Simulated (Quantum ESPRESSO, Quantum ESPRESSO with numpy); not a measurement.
# GaP: band edges, effective masses and transport, part 2 of 2

Wanted: the gap, valleys, effective masses and constant-relaxation-time transport of GaP.

Quantum ESPRESSO 7.5; DFT PBEsol, scalar-relativistic, plane waves, GBRV ultrasoft pseudopotentials.

So far. Step 6 (Bands along a path): The path shows an indirect gap of 1.45 eV (valence top at Γ, conduction bottom between Γ and X). The least direct gap is 1.83 eV. Step 9 (Curvature at the band edges): The refined gap is 1.447 eV, 47 meV under the value on the ground-state mesh, which misses an extremum. The valence top is threefold here, which spin–orbit coupling would split.

### Step 10. Boltzmann transport at constant relaxation time

The bands are interpolated by star functions and summed on a fine mesh. With rigid bands and one relaxation time τ, the Seebeck coefficient is free of τ and the conductivities scale with it.

This step: DFT PBEsol, scalar-relativistic, plane waves, GBRV ultrasoft pseudopotentials (Quantum ESPRESSO with numpy post-processing).

This step gave:

| Item | Value |
| --- | --- |
| hole density-of-states mass at 300 K | 1.21 m_e, all valleys |
| electron density-of-states mass at 300 K | 1.29 m_e, all valleys; rough where light |
| gap used | 1.447 eV |

Rigid bands, constant relaxation time; rows that the mesh does not resolve are left out; x, y and z agree. Transport, by row, the first 40 of 48 rows:

| T (K) | doping (cm^-3, + holes) | mu - E_VBM (eV) | S x (uV/K) | sigma/tau x (1/(Ω m s)) | kappa_e/tau x (W/(m K s)) | S² sigma/tau x (W/(m K² s)) | R_H, B along z (cm³/C) | Lorenz number (1e-8 V²/K²) | conductivity mass (m_e) | minority/majority carriers | mean S with tau ~ 1/DOS (uV/K) |
| --- | --- | --- | --- | --- | --- | --- | --- | --- | --- | --- | --- |
| 300 | -1.00e21 | 1.686 | -59 | 6.89e19 | 5.06e14 | 2.39e11 | -0.00415 | 2.45 | 0.409 | 1.60e-30 | -29.7 |
| 300 | -3.00e20 | 1.561 | -85.2 | 2.14e19 | 1.51e14 | 1.55e11 | -0.0156 | 2.35 | 0.394 | 6.80e-28 | -45.4 |
| 300 | -1.00e20 | 1.494 | -146.9 | 7.79e18 | 4.66e13 | 1.68e11 | -0.0505 | 1.99 | 0.362 | 2.70e-26 | -109.3 |
| 300 | -3.00e19 | 1.448 | -238.5 | 2.44e18 | 1.33e13 | 1.39e11 | -0.172 | 1.82 | 0.347 | 5.30e-25 | -197.7 |
| 300 | -1.00e19 | 1.415 | -329.6 | 8.22e17 | 4.36e12 | 8.93e10 | -0.517 | 1.77 | 0.343 | 5.60e-24 | -287 |
| 300 | -3.00e18 | 1.383 | -432.1 | 2.48e17 | 1.30e12 | 4.62e10 | -1.73 | 1.75 | 0.341 | 6.60e-23 | -388.8 |
| 300 | -1.00e18 | 1.354 | -526.4 | 8.27e16 | 4.33e11 | 2.29e10 | -5.18 | 1.75 | 0.341 | 6.00e-22 | -482.9 |
| 300 | -1.00e17 | 1.294 | -724.7 | 8.27e15 | 4.32e10 | 4.34e9 | -51.8 | 1.74 | 0.341 | 6.10e-20 | -681.1 |
| 300 | 1.00e17 | 0.1503 | 748.3 | 6.75e15 | 4.06e10 | 3.78e9 | 67.6 | 2 | 0.417 | 6.10e-20 | 670.6 |
| 300 | 1.00e18 | 0.0905 | 550.2 | 6.76e16 | 4.06e11 | 2.05e10 | 6.75 | 2 | 0.417 | 6.00e-22 | 472.7 |
| 300 | 3.00e18 | 0.0616 | 456 | 2.03e17 | 1.22e12 | 4.23e10 | 2.24 | 1.99 | 0.416 | 6.60e-23 | 379.2 |
| 300 | 1.00e19 | 0.0288 | 354.1 | 6.82e17 | 4.05e12 | 8.56e10 | 0.666 | 1.98 | 0.413 | 5.50e-24 | 279.5 |
| 300 | 3.00e19 | -0.004 | 263.9 | 2.08e18 | 1.21e13 | 1.45e11 | 0.216 | 1.93 | 0.406 | 5.20e-25 | 196.6 |
| 300 | 1.00e20 | -0.0485 | 170 | 7.16e18 | 4.01e13 | 2.07e11 | 0.0605 | 1.87 | 0.393 | 2.80e-26 | 128.1 |
| 300 | 3.00e20 | -0.1113 | 89.6 | 2.17e19 | 1.31e14 | 1.74e11 | 0.0186 | 2.02 | 0.389 | 8.20e-28 | 70.3 |
| 300 | 1.00e21 | -0.2517 | 39.5 | 6.48e19 | 4.63e14 | 1.01e11 | 0.0051 | 2.38 | 0.435 | 1.10e-30 | 19.7 |
| 600 | -1.00e21 | 1.672 | -109.1 | 7.03e19 | 1.00e15 | 8.36e11 | -0.00422 | 2.38 | 0.401 | 9.90e-16 | -59.4 |
| 600 | -3.00e20 | 1.537 | -166.2 | 2.13e19 | 3.04e14 | 5.88e11 | -0.015 | 2.38 | 0.397 | 4.50e-14 | -103.6 |
| 600 | -1.00e20 | 1.454 | -241.2 | 7.33e18 | 9.83e13 | 4.26e11 | -0.0473 | 2.24 | 0.384 | 6.70e-13 | -180 |
| 600 | -3.00e19 | 1.382 | -337.7 | 2.24e18 | 2.89e13 | 2.55e11 | -0.161 | 2.15 | 0.378 | 9.00e-12 | -277.3 |
| 600 | -1.00e19 | 1.322 | -430.3 | 7.50e17 | 9.58e12 | 1.39e11 | -0.484 | 2.13 | 0.376 | 8.60e-11 | -370.1 |
| 600 | -3.00e18 | 1.259 | -533.3 | 2.25e17 | 2.87e12 | 6.41e10 | -1.62 | 2.12 | 0.375 | 9.70e-10 | -473.2 |
| 600 | -1.00e18 | 1.202 | -627.8 | 7.52e16 | 9.55e11 | 2.96e10 | -4.85 | 2.12 | 0.375 | 8.80e-9 | -567.6 |
| 600 | -1.00e17 | 1.083 | -826.1 | 7.52e15 | 9.55e10 | 5.13e9 | -48.5 | 2.12 | 0.375 | 8.80e-7 | -766 |
| 600 | 1.00e17 | 0.362 | 830.8 | 6.98e15 | 7.14e10 | 4.82e9 | 58.7 | 1.7 | 0.403 | 8.80e-7 | 779.2 |
| 600 | 1.00e18 | 0.2428 | 632.4 | 6.99e16 | 7.14e11 | 2.79e10 | 5.87 | 1.7 | 0.403 | 8.80e-9 | 581 |
| 600 | 3.00e18 | 0.1857 | 537.8 | 2.10e17 | 2.14e12 | 6.06e10 | 1.95 | 1.7 | 0.403 | 9.70e-10 | 486.6 |
| 600 | 1.00e19 | 0.1225 | 434.3 | 6.99e17 | 7.16e12 | 1.32e11 | 0.585 | 1.71 | 0.403 | 8.60e-11 | 384 |
| 600 | 3.00e19 | 0.0629 | 340.4 | 2.10e18 | 2.16e13 | 2.43e11 | 0.193 | 1.72 | 0.403 | 9.00e-12 | 292.4 |
| 600 | 1.00e20 | -0.0091 | 239.1 | 7.01e18 | 7.37e13 | 4.01e11 | 0.0568 | 1.75 | 0.402 | 6.70e-13 | 197.4 |
| 600 | 3.00e20 | -0.0927 | 151.5 | 2.08e19 | 2.36e14 | 4.77e11 | 0.0182 | 1.89 | 0.407 | 4.40e-14 | 117.2 |
| 600 | 1.00e21 | -0.2425 | 78.9 | 6.40e19 | 8.54e14 | 3.98e11 | 0.00507 | 2.22 | 0.44 | 7.40e-16 | 46.9 |
| 900 | -1.00e21 | 1.65 | -150.3 | 7.13e19 | 1.46e15 | 1.61e12 | -0.00425 | 2.27 | 0.395 | 1.20e-10 | -90.6 |
| 900 | -3.00e20 | 1.498 | -226.3 | 2.14e19 | 4.47e14 | 1.09e12 | -0.0147 | 2.32 | 0.395 | 2.90e-9 | -153.6 |
| 900 | -1.00e20 | 1.393 | -309.4 | 7.20e18 | 1.49e14 | 6.90e11 | -0.0451 | 2.3 | 0.391 | 3.40e-8 | -235.1 |
| 900 | -3.00e19 | 1.293 | -408.7 | 2.17e18 | 4.47e13 | 3.63e11 | -0.152 | 2.28 | 0.389 | 4.10e-7 | -334.3 |
| 900 | -1.00e19 | 1.206 | -502.1 | 7.26e17 | 1.49e13 | 1.83e11 | -0.457 | 2.28 | 0.388 | 3.80e-6 | -427.6 |
| 900 | -3.00e18 | 1.111 | -605.3 | 2.18e17 | 4.49e12 | 7.99e10 | -1.53 | 2.29 | 0.388 | 4.30e-5 | -530.8 |
| 900 | -1.00e18 | 1.026 | -699.1 | 7.27e16 | 1.59e12 | 3.55e10 | -4.57 | 2.42 | 0.388 | 3.80e-4 | -624.6 |
| 900 | -1.00e17 | 0.8502 | -828.5 | 7.79e15 | 1.09e12 | 5.35e9 | -39.8 | 15.5 | - | 0.036 | -753.3 |

Mean of the diagonal. Seebeck coefficient against p-type doping:

```
p-type doping (cm^-3)  300 K (μV/K)  600 K (μV/K)  900 K (μV/K)
               1.0e17           748           831           800
               1.0e18           550           632           679
               3.0e18           456           538           586
               1.0e19           354           434           482
               3.0e19           264           340           388
               1.0e20           170           239           286
               3.0e20          89.6           152           196
               1.0e21          39.5          78.9           114
```

Table of density of states by energy, zero at the valence-band maximum; read off at these points:

| energy (eV) | density of states (states/eV/cell) |
| --- | --- |
| -1.50 | 1.35 |
| -1.40 | 1.27 |
| -1.30 | 1.37 |
| -1.20 | 1.26 |
| -1.10 | 1.09 |
| -1.00 | 0.856 |
| -0.90 | 0.708 |
| -0.80 | 0.586 |
| -0.70 | 0.524 |
| -0.60 | 0.488 |
| -0.50 | 0.379 |
| -0.40 | 0.311 |
| -0.30 | 0.302 |
| -0.20 | 0.215 |
| -0.10 | 0.158 |
| 0.00 | 0.014 |
| 0.10 | 0 |
| 0.20 | 0 |
| 0.30 | 0 |
| 0.40 | 0 |
| 0.50 | 0 |
| 0.60 | 0 |
| 0.70 | 0 |
| 0.80 | 0 |
| 0.90 | 0 |
| 1.00 | 0 |
| 1.10 | 0 |
| 1.20 | 0 |
| 1.30 | 0 |
| 1.40 | 0 |
| 1.50 | 0.099 |
| 1.60 | 0.178 |
| 1.70 | 0.312 |
| 1.80 | 0.486 |
| 1.90 | 0.538 |
| 2.00 | 0.613 |
| 2.10 | 0.7 |
| 2.20 | 0.856 |
| 2.30 | 0.957 |
| 2.40 | 1.16 |
| 2.50 | 1.28 |
| 2.60 | 1.48 |
| 2.70 | 1.77 |
| 2.74 | 1.91 |
| 2.80 | 1.69 |
| 2.90 | 1.73 |

Settings: bands on 18×18×18 points, 1247 star functions (5 a point), sums on 108×108×108; no shift of the gap.

The thermal density-of-states mass of electrons, 1.3 mₑ, agrees with 1.3 mₑ from the curvature and the valley count.

### Step 11. What came out

| Quantity | Value |
| --- | --- |
| gap | 1.447 eV, indirect |
| valence-band maximum | Γ |
| conduction-band minimum | Γ–X at 0.86 |
| electron masses (mₑ) | 0.224, 0.224, 1.11 |
| electron valleys | 6 |
| hole masses along [100], from the top branch down (mₑ) | 0.368, 0.368, 0.109 |
| hole masses along [111], from the top branch down (mₑ) | 0.87, 0.87, 0.0814 |
| Seebeck coefficient at 300 K, n-type 1e19 cm⁻³ (x, y, z) | -330, -330, -330 µV/K |
| Seebeck coefficient at 300 K, p-type 1e19 cm⁻³ (x, y, z) | 354, 354, 354 µV/K |

What this shows: GaP has an indirect gap of 1.45 eV at this level, from Γ to Γ–X at 0.86, with conductivity masses of 0.30 mₑ (from the curvature) for electrons and 0.42 mₑ (thermal average) for holes. The conduction valley is strongly anisotropic: its heaviest mass is 5.0 times its lightest. A second conduction valley lies only 0.170 eV higher and fills at high doping or temperature. The valence top is 3-fold degenerate, so holes have several branches whose masses depend on direction. Spin–orbit coupling, left out here, would split a branch off, which lowers the hole density of states and the p-type Seebeck coefficient. At 1e20 cm⁻³ and 300 K the power factor over τ is larger for holes, by a factor of 1.2; equal relaxation times are assumed, which favours heavy bands. Between 1e17 and 1e18 cm⁻³ the Seebeck coefficient of holes falls by 198 µV/K, the (k/e) ln 10 = 198 µV/K a decade of a non-degenerate gas. Semilocal functionals usually give gaps that are too small, and light masses that are too light along with them. Spin–orbit coupling is left out, which can shift and split bands of the heavier elements.

Measured cost of this study's runs, whether or not they are used above (Quantum ESPRESSO's pw.x, PBEsol, GaP, 2 atoms, cutoff 45 Ry), all on 4 MPI ranks of Arm Neoverse V1, shared host:

| run | k-mesh | dense mesh | runs | wall time |
| --- | --- | --- | --- | --- |
| SCF | 6×6×6 | – | 1 | 3.2 s |
| cell relaxation | 8×8×8 | – | 1 | 18 s |
| SCF | 8×8×8 | – | 1 | 6.6 s |
| states at fixed density | 18×18×18 | 18×18×18 | 1 | 18 s |
| bands at fixed density | – | – | 4 | 2.4 to 18 s each |

Each time is that of one step. Some steps read the files of earlier runs, which need not all be listed here.

[Launcher and loader lines and one remark on files are left out of these logs.]

[Logs are printed without paths, hosts, clocks, repeated set-up lines and the standing remarks that a program may print on its own settings, such as how far it seeks lower states.]

[Hosts, paths, dates, database ids (printed as entryN), source tags and the programs' standing remarks are cut or masked in the printed files.]
